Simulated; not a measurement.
**Hf2CF2 MXene monolayer in a perpendicular field**

What dipole does a perpendicular field induce in the Hf2CF2 MXene monolayer? A positive field points along +c.

Calculated with an electronic-structure code; plane-wave DFT, PBE-D4, built-in PAW, in the first sound run; inputs show where later runs differ.

### Step 1. Set-up

The cell holds 5 atoms: 2 F, 2 Hf and 1 C. Its edges and angles: a = 3.289 Å, b = 3.289 Å, c = 40.191 Å, α = 90.0°, β = 90.0°, γ = 120.0°. Vacuum lies along c.

### Step 2. Relaxation

The starting cell is a guess, so the in-plane lattice and the atoms are relaxed first, with the slab cut off from its images along the normal.

Contents of input.yaml:

```yaml
crystal:
  lattice:
    - [3.289, 0.0, 0.0]
    - [-1.6445, 2.848357553, 0.0]
    - [0.0, 0.0, 40.1906824045]
  atoms:
    - { symbol: F, position: [0.3333333333, 0.6666666667, 0.4428887228] }
    - { symbol: Hf, position: [0.6666666667, 0.3333333333, 0.4677101334] }
    - { symbol: C, position: [0.0, 0.0, 0.5] }
    - { symbol: Hf, position: [0.3333333333, 0.6666666667, 0.5322898666] }
    - { symbol: F, position: [0.6666666667, 0.3333333333, 0.5571112772] }
  periodic: [true, true, false]
kpoints:
  mp_grid: { grid: [12, 12, 1] }
hamiltonian:
  xc: pbe
  dispersion: d4
scf:
  occupations: { method: fermi_dirac, width: 0.05 }
  convergence: { dr2_threshold: 1.0e-09 }
relax:
  f_tol: 0.004
  max_steps: 90
  cell: {}
output:
  write_potential: true
  write_density: true
  volumetric_format: npy
```

On the command line:

```sh
$ dft run input.yaml --threads 4 --pin off --max-ram 6144MiB --backend cpu --events-out ev --progress --plain --runs-dir out
```

Numbers of over 12 decimals in the logs are rounded to 6 here.

The log of the run:

```text
Warning: relax.cell: scf.convergence.dr2_threshold = 1e-9 eV is looser than the 2.34865266811e-10 eV advised for a relaxation that steers and ends on the stress (1e-10 eV for each atom of the cell: 5, times the square of relax.cell.stress_2d_tol = 0.05 N/m over 14.6 Å (the atoms' height at the walk's start and 5 Å past either face), 3.427e-2 GPa, over a crystal's default 0.05). What an SCF threshold leaves in a stress goes as its square root, and in the free energy as the threshold itself, and one threshold admits the most on a small cell: [figures from the program's tests cut] Set scf.convergence.dr2_threshold to 2.34865266811e-10 eV or tighter. [rest of the remark cut]
Engine: dft, x86_64-unknown-linux-gnu
Pseudopotentials: kind: paw
Pseudopotential: F, paw, valence charge 7, recommended cutoff 420 eV (normal), F.paw
Pseudopotential: Hf, paw, valence charge 26, recommended cutoff 420 eV (normal), Hf.paw
Pseudopotential: C, paw, valence charge 4, recommended cutoff 420 eV (normal), C.paw
Functional definition: PBE
  parameter kappa = 0.804
  parameter beta = 0.066725
  exchange = pbe_x(kappa = kappa, mu = beta*pi^2/3)
  correlation = pbe_c(beta = beta)
Crystal: 5 atoms, lattice volume = 376.516 Å³
Basis set: ecut = 420 eV, 7479 PW (Γ), exchange–correlation on 48×48×540 points (8 copies of the dense FFT grid, shifted against one another)
Bands: 42, of which v1, the nominal top of the filled ones, is band 35 counted from 1 (34 counted from 0)
Symmetry: 12 space group operations
Space group: P-3m1 (ITA 164), of the structure as read, at distance tolerance 7.2e-5 Å
k-points: 19 of 144
Non-local potential: F, projectors of the file, l = 0: 2, l = 1: 2, l = 2: 1
Non-local potential: Hf, projectors of the file, l = 0: 3, l = 1: 2, l = 2: 2, l = 3: 3
Non-local potential: C, projectors of the file, l = 0: 2, l = 1: 2, l = 2: 1
PAW form: soft (Blöchl's): semilocal exchange-correlation on the pseudo side does not see the compensation charge
PAW one-centre angular grid: F, 110 points (default); XC on 64 Gauss nodes
PAW one-centre angular grid: Hf, 590 points (default); XC on 64 Gauss nodes
PAW one-centre angular grid: C, 110 points (default); XC on 64 Gauss nodes
Initial density: superposition of atomic densities (neutral atoms: chi_scale 0, normalization atom), corrected by the library's trained network
Initial wavefunctions: pseudopotential atomic-orbital guess
Functional: x = pbe(κ = 0.804, μ = 0.219515), c = pbe(β = 0.066725)
SCF iter   1: F=—  HF=-33315.009164 eV  |F-HF|=—  |Δ(HF+E_count)|=         —  Δρ=2.72e-3  dr2=8.75e-2  ethr=1.77e-3  ⟨swp⟩=12.7  Hψ=4512  notcnv=0
preconditioner: auto → LDOS  [insulator: Δε(μ)=0.124 eV  Ē_g=17.929 eV  σ=0.050 eV  W_gap=0.55  n_scr=26 (ndim 8)  ℏωp=15.5 eV  f_vac=0.818  D(μ)=1.13/eV (n_scr^D=8)  ε∞_Penn≈1.8  β→1.0]
SCF iter   2: F=—  HF=-33315.004235 eV  |F-HF|=—  |Δ(HF+E_count)|=   4.93e-3  Δρ=2.83e-3  dr2=5.47e-2  ethr=1.25e-4  ⟨swp⟩=5.5  Hψ=2281  notcnv=0  defer=21
SCF iter   3: F=—  HF=-33314.995716 eV  |F-HF|=—  |Δ(HF+E_count)|=   8.52e-3  Δρ=6.88e-4  dr2=1.34e-2  ethr=7.81e-5  ⟨swp⟩=4.7  Hψ=2017  notcnv=0  defer=22
SCF iter   4: F=—  HF=-33314.993807 eV  |F-HF|=—  |Δ(HF+E_count)|=   1.91e-3  Δρ=5.76e-4  dr2=1.84e-3  ethr=1.91e-5  ⟨swp⟩=3.8  Hψ=1458  notcnv=0  defer=20
SCF iter   5: F=—  HF=-33314.993535 eV  |F-HF|=—  |Δ(HF+E_count)|=   2.72e-4  Δρ=1.05e-4  dr2=3.94e-5  ethr=2.63e-6  ⟨swp⟩=3.4  Hψ=1685  notcnv=0  defer=20
SCF iter   6: F=—  HF=-33314.993435 eV  |F-HF|=—  |Δ(HF+E_count)|=   1.00e-4  Δρ=3.59e-5  dr2=7.61e-6  ethr=5.63e-8  ⟨swp⟩=3.4  Hψ=1978  notcnv=0  defer=20
SCF iter   7: F=—  HF=-33314.993436 eV  |F-HF|=—  |Δ(HF+E_count)|=   1.35e-6  Δρ=1.51e-5  dr2=4.74e-7  ethr=1.09e-8  ⟨swp⟩=3.1  Hψ=1810  notcnv=0  defer=20
SCF iter   8: F=—  HF=-33314.993313 eV  |F-HF|=—  |Δ(HF+E_count)|=   1.24e-4  Δρ=3.32e-6  dr2=6.87e-8  ethr=6.77e-10  ⟨swp⟩=3.4  Hψ=1933  notcnv=0  defer=20
SCF iter   9: F=—  HF=-33314.993313 eV  |F-HF|=—  |Δ(HF+E_count)|=   3.58e-8  Δρ=2.77e-6  dr2=1.61e-8  ethr=9.81e-11  ⟨swp⟩=3.5  Hψ=1831  notcnv=0  defer=20
SCF iter  10: F=—  HF=-33314.993313 eV  |F-HF|=—  |Δ(HF+E_count)|=   2.75e-9  Δρ=7.52e-7  dr2=2.20e-9  ethr=2.29e-11  ⟨swp⟩=3.6  Hψ=1786  notcnv=0  defer=20
SCF iter  11: F=-33314.993313 eV  HF=-33314.993313 eV  |F-HF|=1.53e-10  |Δ(HF+E_count)|=   1.47e-9  Δρ=2.10e-7  dr2=2.37e-10  ethr=1.43e-12  ⟨swp⟩=13.2  Hψ=7905  notcnv=0
SCF 1 converged in 11 iterations: F = -33314.993313 eV  dr2 = 2.37e-10
  greatest PAW one-centre occupation: 0.998 electrons in one spin orbital (limit 2), on the Hf atom at site 3 (counted from 0), in its partial waves of l = 3
relax step   1: F+E_penalty+E_count = -33314.99331296 eV  Δ(F+E_penalty+E_count) = +0.000e0 eV  max|allowed force component| = 4.691e0 eV/Å  Δτ_max = 0.0000 Å  P = +5.966 N/m  Ω = 376.516 Å³  fix = [c, alpha, beta]  reactions: c +0.000 N/m  (11 SCF iters, accepted)
Crystal: 5 atoms, lattice volume = 373.615 Å³
Basis set: ecut = 420 eV, 7443 PW (Γ), exchange–correlation on 48×48×540 points (8 copies of the dense FFT grid, shifted against one another)
Initial density: handed on by an earlier stage of this run
Initial wavefunctions: those handed on with the density
iter 1 solved again at ethr=7.93e-4 eV; its pass at ethr=3.10e-3 eV (dr2=5.55e-1 eV) is discarded
SCF iter   1: F=—  HF=-33316.212607 eV  |F-HF|=—  |Δ(HF+E_count)|=         —  Δρ=1.14e-2  dr2=5.56e-1  ethr=7.93e-4  ⟨swp⟩=2.5  Hψ=5219  notcnv=0
preconditioner: auto → LDOS  [insulator: Δε(μ)=0.288 eV  Ē_g=17.708 eV  σ=0.050 eV  W_gap=0.75  n_scr=26 (ndim 8)  ℏωp=15.6 eV  f_vac=0.828  D(μ)=0.74/eV (n_scr^D=6)  ε∞_Penn≈1.8  β→1.0]
SCF iter   2: F=—  HF=-33316.173203 eV  |F-HF|=—  |Δ(HF+E_count)|=   3.94e-2  Δρ=9.67e-3  dr2=4.51e-1  ethr=7.93e-4  ⟨swp⟩=5.5  Hψ=2628  notcnv=0  defer=21
SCF iter   3: F=—  HF=-33316.042117 eV  |F-HF|=—  |Δ(HF+E_count)|=   1.31e-1  Δρ=2.43e-3  dr2=3.14e-2  ethr=6.44e-4  ⟨swp⟩=4.4  Hψ=2040  notcnv=0  defer=32
SCF iter   4: F=—  HF=-33316.036398 eV  |F-HF|=—  |Δ(HF+E_count)|=   5.72e-3  Δρ=5.36e-4  dr2=9.82e-4  ethr=4.48e-5  ⟨swp⟩=3.3  Hψ=1810  notcnv=0  defer=29
SCF iter   5: F=—  HF=-33316.036546 eV  |F-HF|=—  |Δ(HF+E_count)|=   1.48e-4  Δρ=2.38e-4  dr2=1.45e-4  ethr=1.40e-6  ⟨swp⟩=3.5  Hψ=2074  notcnv=0  defer=29
SCF iter   6: F=—  HF=-33316.036583 eV  |F-HF|=—  |Δ(HF+E_count)|=   3.69e-5  Δρ=9.67e-5  dr2=3.26e-5  ethr=2.06e-7  ⟨swp⟩=3.2  Hψ=1873  notcnv=0  defer=29
SCF iter   7: F=—  HF=-33316.036700 eV  |F-HF|=—  |Δ(HF+E_count)|=   1.18e-4  Δρ=2.83e-5  dr2=2.01e-6  ethr=4.66e-8  ⟨swp⟩=3.2  Hψ=1875  notcnv=0  defer=29
[...]
SCF iter   9: F=—  HF=-33316.305469 eV  |F-HF|=—  |Δ(HF+E_count)|=   8.66e-8  Δρ=7.88e-7  dr2=2.13e-9  ethr=5.05e-11  ⟨swp⟩=3.7  Hψ=1807  notcnv=0  defer=28
SCF iter  10: F=-33316.305469 eV  HF=-33316.305469 eV  |F-HF|=4.25e-9  |Δ(HF+E_count)|=   3.84e-8  Δρ=2.17e-7  dr2=1.08e-10  ethr=1.43e-12  ⟨swp⟩=12.7  Hψ=7261  notcnv=0
SCF 3 converged in 10 iterations: F = -33316.305469 eV  dr2 = 1.08e-10
relax step   3: F+E_penalty+E_count = -33316.30546855 eV  Δ(F+E_penalty+E_count) = -2.689e-1 eV  max|allowed force component| = 4.225e-1 eV/Å  Δτ_max = 0.1967 Å  P = +0.429 N/m  Ω = 365.077 Å³  energy of the carried Pulay correction = +6.150e-3 eV  fix = [c, alpha, beta]  reactions: c +0.000 N/m  (10 SCF iters, accepted)
[...]
relax step   4: F+E_penalty+E_count = -33316.32437539 eV  Δ(F+E_penalty+E_count) = -1.891e-2 eV  max|allowed force component| = 5.722e-2 eV/Å  Δτ_max = 0.0569 Å  P = +0.243 N/m  Ω = 369.981 Å³  energy of the carried Pulay correction = +3.491e-3 eV  fix = [c, alpha, beta]  reactions: c +0.000 N/m  (9 SCF iters, accepted)
[...]
relax step   5: F+E_penalty+E_count = -33316.32424962 eV  Δ(F+E_penalty+E_count) = +1.258e-4 eV  max|allowed force component| = 1.876e-2 eV/Å  Δτ_max = 0.0078 Å  P = -0.252 N/m  Ω = 370.744 Å³  energy of the carried Pulay correction = +3.080e-3 eV  fix = [c, alpha, beta]  reactions: c -0.000 N/m  (7 SCF iters, accepted)
[...]
relax step   6: F+E_penalty+E_count = -33316.32467835 eV  Δ(F+E_penalty+E_count) = -4.287e-4 eV  max|allowed force component| = 1.980e-4 eV/Å  Δτ_max = 0.0010 Å  P = -0.008 N/m  Ω = 370.191 Å³  energy of the carried Pulay correction = +3.378e-3 eV  fix = [c, alpha, beta]  reactions: c -0.000 N/m  (6 SCF iters, accepted)
[...]
relax step   7: F+E_penalty+E_count = -33316.32170695 eV  Δ(F+E_penalty+E_count) = +2.971e-3 eV  max|allowed force component| = 3.900e-4 eV/Å  Δτ_max = 0.0000 Å  P = -0.073 N/m  Ω = 370.191 Å³  fix = [c, alpha, beta]  reactions: c -0.000 N/m  stress off target by 7.33e-2 N/m on what of the cell is left free  SCF on the basis re-selected at this cell (its energy is not comparable with the rows above)  (5 SCF iters)
[...]
relax step   8: F+E_penalty+E_count = -33316.32184507 eV  Δ(F+E_penalty+E_count) = -1.381e-4 eV  max|allowed force component| = 4.474e-4 eV/Å  Δτ_max = 0.0007 Å  P = -0.000 N/m  Ω = 369.964 Å³  energy of the carried Pulay correction = +1.247e-4 eV  fix = [c, alpha, beta]  reactions: c -0.000 N/m  (5 SCF iters, accepted)
iter 1 solved again at ethr=3.04e-7 eV; its pass at ethr=3.10e-3 eV (dr2=2.13e-4 eV) is discarded
SCF iter   1: F=—  HF=-33316.321680 eV  |F-HF|=—  |Δ(HF+E_count)|=         —  Δρ=4.81e-6  dr2=1.85e-8  ethr=3.04e-7  ⟨swp⟩=6.1  Hψ=8265  notcnv=0
eigensolver tolerance schedule: the retry pair's looser diagonalisation over-reported the residual by 11457.80 of it (diagonalisation noise at an unbounded share of the residual, at the tolerance the schedule requests for it); recorded, not acted on — ethr = c·dr2/N_el stays at c = 1.0e-1
preconditioner: auto → LDOS  [metal: Δε(μ)=0.032 eV  Ē_g=17.770 eV  σ=0.050 eV  W_gap=0.16  n_scr=26 (ndim 8)  ℏωp=15.7 eV  f_vac=0.816  D(μ)=1.53/eV (n_scr^D=10)  β→1.0]
SCF iter   2: F=—  HF=-33316.321661 eV  |F-HF|=—  |Δ(HF+E_count)|=   1.83e-5  Δρ=4.94e-6  dr2=4.22e-8  ethr=2.65e-11  ⟨swp⟩=6.6  Hψ=4005  notcnv=0
SCF iter   3: F=—  HF=-33316.321661 eV  |F-HF|=—  |Δ(HF+E_count)|=   9.42e-9  Δρ=1.01e-6  dr2=1.62e-9  ethr=2.65e-11  ⟨swp⟩=3.0  Hψ=1671  notcnv=0
SCF iter   4: F=-33316.321661 eV  HF=-33316.321661 eV  |F-HF|=4.37e-11  |Δ(HF+E_count)|=   1.97e-9  Δρ=4.47e-7  dr2=3.93e-10  ethr=1.43e-12  ⟨swp⟩=20.1  Hψ=9178  notcnv=0
SCF 9 converged in 4 iterations: F = -33316.321661 eV  dr2 = 3.93e-10
relax step   9: F+E_penalty+E_count = -33316.32166131 eV  Δ(F+E_penalty+E_count) = +1.838e-4 eV  max|allowed force component| = 4.653e-4 eV/Å  Δτ_max = 0.0000 Å  P = -0.002 N/m  Ω = 369.964 Å³  fix = [c, alpha, beta]  reactions: c -0.000 N/m  stress off target by 1.92e-3 N/m on what of the cell is left free  SCF on the basis re-selected at this cell (its energy is not comparable with the rows above)  (4 SCF iters)
basis re-selected at this cell: Δ(F+E_penalty+E_count) = +1.838e-4 eV, ΔP = -0.002 N/m vs the last step (what re-selecting the basis moved, of the pressure what is left beyond the Pulay correction that the steps carried, after the strain that the cell walked since its last selection, with what the two solves' SCF thresholds leave and, on support functions, any second-order correction that the steps lacked; it is no m [...]
WARN: The output density's exchange-correlation potential varies sharply where the density is thin. Do not read a vacuum level from v_tot or v_xc, or from such a field of the output density. On a cell that repeats whose density bears no net charge and no dipole along the vacuum's axis use v_es (v_loc + v_h of the components); under efield.dipole_correction with no amplitude use v_es + v_field, which holds any externa [...]
SCF converged after 4 iterations
Free energy (F): -33316.321661 eV
Harris-Foulkes:  -33316.321661 eV  (|F-HF|=4.37e-11)
Internal energy: -33316.309983 eV  (E = F + TS)
E sigma→0 (E₀):  -33316.315822 eV
Entropy (-TS):   -0.011678 eV (-2.336 meV/atom)
Fermi energy:    -3.713178 eV
--- Per-component energies (eV) ---
  E_band       = -1483.003549
  E_kinetic    = 1352.087902
  E_local      = -406651.310448  (includes V_loc(G=0)·N_el)
  E_nonlocal   = -2314.589307
  E_hartree    = 202109.843520
  E_xc         = -809.415350
  E_vxc        = -799.035274  (∫ρ·V_xc dr)
  E_paw        = -14354.173410  (= ΣΔE_a)
  E_vpaw       = 2710.153512  (= ΣTr[D̂ρ^β])
  E_aug_tail   = 0.004111  (compensation charges beyond the density's cutoff)
  E_ewald      = 187351.907437
  E_disp       = -0.664437  (pairwise vdW)
  E_smearing   = -0.011678  (= −TS)
  E_closure    = -0.000000  (closes the sum)
  Σ components = -33316.321661   (vs F -33316.321661, Δ=0.00e0)
--- Forces (eV/Å), atoms counted from 1 ---
  atom   1  F     -0.00000000     0.00000000     0.00003090
  atom   2  Hf     0.00000000    -0.00000000    -0.00046530
  atom   3  C     -0.00000000     0.00000000     0.00000000
  atom   4  Hf     0.00000000     0.00000000     0.00046530
  atom   5  F      0.00000000    -0.00000000    -0.00003090
  max |Σ_I F_I| component: 1.85e-17 eV/Å
--- 2D stress c σ (N/m, compression-positive) ---
       -0.001917      -0.000000      -0.000000
       -0.000000      -0.001917       0.000000
       -0.000000       0.000000      -0.000000
  P = ½ c Tr σ = -0.0019 N/m
--- Band table (eV; the first three rows and the last of 19) ---
  k-point 0: bands = [... 31 lower, -8.5898, -7.0888, -7.0888, -3.4383, -3.4383, -3.0897, -2.2290, -2.1218, ... 3 higher]
  k-point 1: bands = [... 31 lower, -8.5140, -7.3323, -7.1072, -3.7586, -3.2740, -3.0388, -2.0167, -1.9788, ... 3 higher]
  k-point 2: bands = [... 31 lower, -8.3388, -7.8349, -7.1403, -4.3846, -2.8771, -2.8024, -1.8664, -1.6540, ... 3 higher]
  k-point 18: bands = [... 31 lower, -8.4925, -8.4925, -7.4703, -3.2404, -2.4345, -2.4345, -0.7382, -0.1125, ... 3 higher]
  the weakly bound empty levels are not read free of the cell's end (no_gap_told)
--- Relaxed structure (7 steps of the walk, 7 accepted, 2 SCFs on fresh bases) ---
  F+E_penalty+E_count = -33316.32166131 eV   max|allowed force component| = 4.653e-4 eV/Å   (the final SCF, on the basis selected at the relaxed cell)
  cell:  # Å, volume = 369.9641 Å³
    - [3.260257, 0.0, 0]
    - [-1.630128, 2.823465, 0]
    - [0, 0, 40.1906824045]
  atoms:
    - { symbol: F, position: [0.333333, 0.666667, 0.436492] }
    - { symbol: Hf, position: [0.666667, 0.333333, 0.470128] }
    - { symbol: C, position: [0, 0, 0.5] }
    - { symbol: Hf, position: [0.333333, 0.666667, 0.529872] }
    - { symbol: F, position: [0.666667, 0.333333, 0.563508] }
```

It took 32 s on 4 threads of Intel Xeon Platinum 8488C (Sapphire Rapids), shared host; peak memory 0.98 GiB.

Step by step:

| step | energy less that of the first step (eV) | largest force component (eV/Å) | volume (Å³) |
| --- | --- | --- | --- |
| 1 | 0.0000 | 4.6914 | 376.52 |
| 2 | -1.0433 | 2.3967 | 373.62 |
| 3 | -1.3122 | 0.4225 | 365.08 |
| 4 | -1.3311 | 0.0572 | 369.98 |
| 5 | -1.3309 | 0.0188 | 370.74 |
| 6 | -1.3314 | 0.0002 | 370.19 |
| 7* | -1.3284 | 0.0004 | 370.19 |
| 8 | -1.3285 | 0.0004 | 369.96 |
| 9* | -1.3283 | 0.0005 | 369.96 |

Relaxation steps marked * repeat the geometry before them on a plane-wave basis chosen anew for their cell, so energy and pressure can jump there.

The run keeps the 12 symmetry operations that it works with, so distortions that break them were not tested.

| cell as run | before | after | change |
| --- | --- | --- | --- |
| a (Å) | 3.289 | 3.260 | -0.9 % |
| b (Å) | 3.289 | 3.260 | -0.9 % |

The atoms that moved most (Å, along periodic axes as changes of fractional coordinates times the final cell, across vacuum about the mean position):

| atom | dx | dy | dz | length |
| --- | --- | --- | --- | --- |
| F5 | 0.000 | 0.000 | 0.257 | 0.257 |
| F1 | 0.000 | 0.000 | -0.257 | 0.257 |
| Hf4 | 0.000 | 0.000 | -0.097 | 0.097 |
| Hf2 | 0.000 | 0.000 | 0.097 | 0.097 |

Final coordinates:

```cif
data_structure
_symmetry_space_group_name_H-M 'P 1'
_symmetry_Int_Tables_number 1
_cell_length_a 3.2603
_cell_length_b 3.2603
_cell_length_c 40.1907
_cell_angle_alpha 90.000
_cell_angle_beta 90.000
_cell_angle_gamma 120.000
_cell_volume 369.96
loop_
_atom_site_label
_atom_site_type_symbol
_atom_site_fract_x
_atom_site_fract_y
_atom_site_fract_z
_atom_site_occupancy
F1 F 0.33333 0.66667 0.43649 1
Hf2 Hf 0.66667 0.33333 0.47013 1
C3 C 0.00000 0.00000 0.50000 1
Hf4 Hf 0.33333 0.66667 0.52987 1
F5 F 0.66667 0.33333 0.56351 1
```

This step gave:

- energy at zero smearing: -33316.3158 eV

The lattice constant a goes from 3.289 to 3.260 Å.

(Continued in part 2 of 4.)

[Logs are printed without paths, hosts, clocks, repeated set-up lines and the standing remarks that a program may print on its own settings, such as how far it seeks lower states.]

[Hosts, paths, dates, database ids (printed as entryN), source tags and the programs' standing remarks are cut or masked in the printed files.]

[Maps of the electrostatic potential energy from the program leave out the sawtooth potential of an applied field or a dipole correction, so their vacuum need not be flat; planar profiles and work functions include it.]
